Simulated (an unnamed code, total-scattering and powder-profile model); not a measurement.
# Local structure from G(r)

The sample is crystalline Sn3PbS4. G(r) = 4πr[ρ(r) − ρ₀] is calculated in real space: each pair gives a Gaussian of variance (Ui + Uj)(1 − δ₂/r² + Qbroad²r²) and weight bi bj/⟨b⟩², damped by exp(−(Qdamp r)²/2) and cut at Qmax. Settings: neutron weights, Uiso Pb 0.005, Sn 0.0076, S 0.0111 Å², Qmax 35 Å⁻¹, Qdamp 0.02 Å⁻¹, Qbroad 0.017 Å⁻¹, δ₂ 0 Å², r up to 12.0 Å.

r (Å), G (Å⁻²) and a bar:
```
     0.90      -0.44 ###########
     1.10      -0.54 ###########
     1.20      -0.58 ###########
     1.40      -0.68 ##########
     1.50      -0.73 ##########
     1.70      -0.83 #########
     1.80      -0.87 #########
     2.00      -0.97 ########
     2.20      -1.06 #######
     2.30      -1.03 ########
     2.50      -0.05 ##############
     2.60       0.82 ####################
     2.80       0.47 #################
     3.00      -1.19 #######
     3.10      -1.29 ######
     3.30      -0.28 ############
     3.40       0.40 #################
     3.60       1.05 #####################
     3.70       0.77 ###################
     3.90       0.34 ################
     4.10       1.94 ###########################
     4.20       2.23 #############################
     4.40       0.55 ##################
     4.50       0.38 #################
     4.70       0.41 #################
     4.80       0.48 #################
     5.00      -1.57 ####
     5.20      -1.89 ##
     5.30      -1.68 ###
     5.50      -1.82 ###
     5.60      -1.44 #####
     5.80       0.35 #################
     6.00       1.75 ##########################
     6.10       1.03 #####################
     6.30      -0.51 ###########
     6.40      -0.64 ##########
     6.60       0.93 ####################
     6.70       1.61 #########################
     6.90       1.04 #####################
     7.10       1.15 ######################
     7.20      -0.30 ############
     7.40      -0.69 ##########
     7.50      -0.18 #############
     7.70       0.26 ################
     7.90       0.19 ################
     8.00       0.11 ###############
     8.20      -1.92 ##
     8.30      -2.21 
     8.50      -1.27 ######
     8.60      -1.01 ########
     8.80       0.56 ##################
     9.00       2.43 ##############################
     9.10       1.65 #########################
     9.30      -0.10 ##############
     9.40       0.04 ###############
     9.60       0.23 ################
     9.70       0.54 ##################
     9.90       1.09 #####################
    10.10      -1.60 ####
    10.20      -1.72 ###
    10.40       0.12 ###############
    10.50       1.53 ########################
    10.70       1.16 ######################
    10.90      -1.32 ######
    11.00      -1.28 ######
    11.20      -1.82 ###
    11.30      -1.58 ####
    11.50      -0.98 ########
    11.60      -0.80 #########
    11.80       0.94 ####################
```

Q: Which pairs make the first peaks, at what distances and how many?

| maximum (Å) | G (Å⁻²) | heaviest pairs near it |
| --- | --- | --- |
| 2.68 | 1.1 | Sn–S 2.589 to 2.686 Å, 3 per Sn on average; Pb–S 2.761 to 2.771 Å, 3 per Pb on average |
| 3.60 | 1.1 | Pb–Sn 3.706 Å, 2 per Pb on average; Sn–Sn 3.580 Å, 1.3 per Sn on average; Pb–S 3.551 Å, 1 per Pb on average |
| 4.18 | 2.2 | Pb–Sn 4.199 to 4.246 Å, 4 per Pb on average; Sn–Sn 4.200 to 4.211 Å, 2.7 per Sn on average; Pb–S 4.310 Å, 1 per Pb on average |

Weights bi bj/⟨b⟩² an atom pair: Pb–Pb 3.63, Pb–Sn 2.41, Pb–S 1.10, Sn–Sn 1.59, Sn–S 0.73, S–S 0.33.

Below the shortest distance G follows −4πρ₀r with ρ₀ = 0.0387 Å⁻³, a slope of -0.486 Å⁻³. The cut at Qmax adds ripples of period 2π/Qmax = 0.18 Å.

The structure:

Space group Pm (no. 6), a = 4.4964 Å, b = 4.0081 Å, c = 11.4741 Å, β = 90.36°.

```csv
site,atom,x,y,z
1b,Pb,0.3689,1/2,0.6208
1a,Sn,0.8632,0,0.8788
1a,Sn,0.6365,0,0.3709
1b,Sn,0.1347,1/2,0.1151
1a,S,0.9527,0,0.6546
1a,S,0.5137,0,0.1501
1b,S,0.0119,1/2,0.3438
1b,S,0.4823,1/2,0.8576
```

A made-up structure: cell and coordinates come from a r2SCAN relaxation of a made-up starting structure.

Run time: 2.1 min on 4 threads of Intel Xeon at 2.60GHz (Ice Lake), shared host (unnamed code, cell relaxation, r2SCAN, Sn3PbS4, 8 atoms, k-mesh 6×6×3, cutoff 500 eV).

[Logs are printed without paths, hosts, clocks, repeated set-up lines and the standing remarks that a program may print on its own settings, such as how far it seeks lower states.]

[A formula made up here can match a known compound.]
